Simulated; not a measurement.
# One crystal, many levels of theory: SiGeH2 (chair-type functionalised monolayer), part 2 of 2

Which level of theory is worth its cost for the gap of SiGeH2 (chair-type functionalised monolayer)?

Density functionals, hybrids and G0W0, plane waves, PAW. Known limits of the many-body steps: not at the basis limit; coarse mesh for a sheet; no spin-orbit coupling.

So far. Step 4 (HSE06 on the 3×3×1 mesh): The gap stands +0.88 eV against PBE. Step 5 (PBE0 on the 3×3×1 mesh): The gap stands +1.61 eV against PBE.

In doubt: masses and optical values from hybrid runs of this build are listed as unsure (step 7), which bears on the screening that GW takes from such a start.

## Step 6: G0W0@PBE, 6×6×1 mesh, 813 empty bands, screening to 90 eV, PAW set soft_1 files

Now the one-shot GW correction: screening in the RPA, then the self-energy of the levels asked for. This step takes PAW set soft_1 files.

This step: G0W0 on PBE, plane waves, PAW; PAW set soft_1.

input.yaml reads:

```yaml
crystal:
  lattice:
    - [3.9728191049, 0.0, 0.0]
    - [-1.9864095525, 3.4405622695, 0.0]
    - [0.0, 0.0, 30.7]
  atoms:
    - { symbol: Si, position: [0.3333333333, 0.6666666667, 0.5125844937] }
    - { symbol: Ge, position: [0.6666666667, 0.3333333333, 0.4890252892] }
    - { symbol: H, position: [0.3333333333, 0.6666666667, 0.5614593608] }
    - { symbol: H, position: [0.6666666667, 0.3333333333, 0.4385406392] }
  periodic: [true, true, false]
kpoints:
  mp_grid: { grid: [6, 6, 1] }
hamiltonian:
  xc: pbe
  pseudopotentials: { kind: paw, paw: { folder: soft_1 } }
scf:
  occupations: { method: fixed }
  convergence: { dr2_threshold: 1.0e-10 }
gw:
  n_empty_bands: 813
  ecut_chi: 90.0
  qp_bands: [v2, c2]
  qp_kpoints: band_edges
  screening: { model: contour_deformation }
```

On the command line:

```
$ dft run input.yaml --threads 4 --pin off --max-ram 17510MiB --backend cpu --events-out ev --progress --plain --runs-dir out
```

Numbers of over 12 decimals in the logs are rounded to 6 here.

The program printed:

```text
[...]
Crystal: 4 atoms, lattice volume = 419.630 Å³
Basis set: ecut = 420 eV, 8251 PW (Γ)
Bands: 14, of which v1, the nominal top of the filled ones, is band 10 counted from 1 (9 counted from 0)
Symmetry: 6 space group operations
[...]
k-points: 7 of 36 (time reversal used)
[...]
1    12     -0.9057    -4.4556    -3.0338    -8.0541  0.7650    -0.3275    -0.3411  root
[...]
4     9     -7.6373   -16.0452     2.4736   -12.4143  0.7080    -8.8765    -8.7946  root
     4    10     -6.6040   -14.4900     1.3290   -12.3281  0.7170    -7.4716    -7.4369  root
     4    11     -1.1861    -6.0695    -3.5698   -10.1954  0.7418    -0.6160    -0.6299  root
     4    12     -1.0833    -6.5737    -3.6981   -10.8162  0.7303    -0.5254    -0.5388  root
[key lines of the parts left out:]
SCF converged after 11 iterations
Free energy (F): -4962.242318 eV
Fermi energy:    -5.052455 eV
```

It took 3.6 min on 4 threads of AMD EPYC 9R45, shared host; peak memory 11 GiB; 14 min of CPU time.

Numbers from this step:

| Property | Result |
| --- | --- |
| bands summed | 823 |
| plane waves in the screening matrix | 785 |
| G0W0 gap on the mesh | 3.147 eV |
| k of the valence top | 0, 0, 0 |
| k of the conduction bottom | 0, 0, 0 |
| starting gap on the mesh | 1.795 eV |
| least direct G0W0 gap on the computed points | 3.147 eV |

The gap on the mesh goes from 1.79 eV to 3.15 eV, a correction of +1.35 eV. Between the two edge states, bare exchange in place of the xc potential would open the gap by 5.40 eV, and correlation takes back 4.05 eV.

## Step 7: G0W0@HSE06, 6×6×1 mesh, 378 empty bands, screening to 54 eV, PAW set soft_1 files

One-shot GW remembers its start. Another functional's orbitals and levels show by how much. Bands and cutoff are not those of the step before, so part of the change comes from them.

This step: G0W0 on HSE06, plane waves, PAW; PAW set soft_1.

input.yaml: that of step 6 with these lines changed.

```diff
@@ -14,3 +14,3 @@
 hamiltonian:
-  xc: pbe
+  xc: hse06
   pseudopotentials: { kind: paw, paw: { folder: soft_1 } }
@@ -18,6 +18,5 @@
   occupations: { method: fixed }
-  convergence: { dr2_threshold: 1.0e-10 }
 gw:
-  n_empty_bands: 813
-  ecut_chi: 90.0
+  n_empty_bands: 378
+  ecut_chi: 54.0
   qp_bands: [v2, c2]
```

The program printed:

```text
[...]
Crystal: 4 atoms, lattice volume = 419.630 Å³
Basis set: ecut = 420 eV, 8251 PW (Γ)
Bands: 14, of which v1, the nominal top of the filled ones, is band 10 counted from 1 (9 counted from 0)
Symmetry: 6 space group operations
[...]
k-points: 7 of 36 (time reversal used)
[...]
1    11     -1.9852    -7.3285    -3.0615   -11.0401  0.7839    -1.3255    -1.3352  root
     1    12     -0.5624    -3.5004    -2.3424    -6.3669  0.8261    -0.0323    -0.0383  root
[...]
4     9     -8.4198   -16.1098     2.2381   -13.2088  0.7589    -9.0944    -9.0826  root
     4    10     -7.1335   -14.5598     1.2897   -12.8468  0.7642    -7.5609    -7.5567  root
     4    11     -0.8090    -5.0986    -2.9079    -8.5693  0.7997    -0.2387    -0.2463  root
     4    12     -0.6777    -6.7466    -3.3602   -10.7433  0.7717    -0.0301    -0.0412  root
[key lines of the parts left out:]
Free energy (F): -4963.694978 eV
Fermi energy:    -5.467610 eV
```

Elapsed: 2.6 min, on 4 threads; peak memory 2.8 GiB.

Numbers from this step:

```
bands summed                                 : 388
plane waves in the screening matrix          : 403
G0W0 gap on the mesh                         : 3.658 eV
k of the valence top                         : 0, 0, 0
k of the conduction bottom                   : 0, 0, 0
starting gap on the mesh                     : 2.561 eV
least direct G0W0 gap on the computed points : 3.658 eV
```

Against the run with 6×6×1 mesh, 813 empty bands, screening to 90 eV, PAW set soft_1 files on PBE, the gap moves by +0.51 eV, while the start moved by +0.77 eV.

## Step 8: All levels together

Times are wall times on 4 threads of AMD EPYC 9R45, shared host, good to a factor of about two. G0W0 rows are gaps on the mesh, lowered by the amount that the mesh misses the start's edges, a rough step that assumes the same correction there, and left as they are where G0W0 moved an edge; those marked * are gaps on the mesh alone. Each GW time includes its own self-consistent start, and the row with a band path holds that path's cost.

| level | mesh | empty bands, cutoff | gap (eV) | least direct gap (eV) | time |
| --- | --- | --- | --- | --- | --- |
| PBE | 6×6×1 | - | 1.79 | 1.79 | 1.5 s |
| PBE+SOC | 6×6×1 | - | 1.74 | 1.74 | 7.2 s |
| HSE06 | 3×3×1 | - | 2.68 | 2.68 | 7.1 s |
| PBE0 | 3×3×1 | - | 3.40 | 3.40 | 7 s |
| G0W0@PBE | 6×6×1 | 813, 90 eV | 3.15 | - | 3.6 min |
| G0W0@HSE06* | 6×6×1 | 378, 54 eV | 3.66 | - | 2.6 min |

## Step 9: Outcome

```
PBE              : 1.79 eV
PBE+SOC          : 1.74 eV
HSE06            : 2.68 eV
PBE0             : 3.40 eV
G0W0@PBE         : 3.15 eV (823 bands)
G0W0@HSE06       : 3.66 eV (388 bands, on the mesh alone)
how G0W0 is read : gap on the mesh, lowered by the amount that the mesh misses the start's edges, a rough step that assumes the same correction there
known limits     : not at the basis limit; coarse mesh for a sheet; no spin-orbit coupling
```

In words: No functional comes within 0.25 eV of G0W0@PBE. Of the functionals, PBE0 lies nearest G0W0@PBE (+0.26 eV), at 0.032 times its time. The G0W0 values span 0.51 eV over their starting points, which themselves span 0.77 eV; the highest and lowest are at different counts of bands, so the spread is not like for like. PBE0 lies 0.72 eV above HSE06, from the long-range exchange that HSE06 screens away. Spin-orbit coupling changes the PBE gap by −0.05 eV; only rows marked SOC hold it. The G0W0 rows differ in bands and cutoff, so their differences hold a basis part of either sign. Bands and cutoff are finite, so the gap is not at the basis limit. The miss can reach some tenths of an eV and take either sign; the mesh is an error of its own. The mesh in the plane is coarse for a sheet; gap and any exciton binding can still move on denser ones.

[Paths, hosts, dates, memory and timing lines, banners, echoed tables and standing remarks are left out of the program output.]

[Logs are printed without paths, hosts, clocks, repeated set-up lines and the standing remarks that a program may print on its own settings, such as how far it seeks lower states.]

[Runs of the session that timed out or met a known fault of the program may be left out.]

[Cells called generated may have been cut or substituted from an entry of the Crystallography Open Database or the Materials Project.]

[Hosts, paths, dates, database ids (printed as entryN), source tags and the programs' standing remarks are cut or masked in the printed files.]
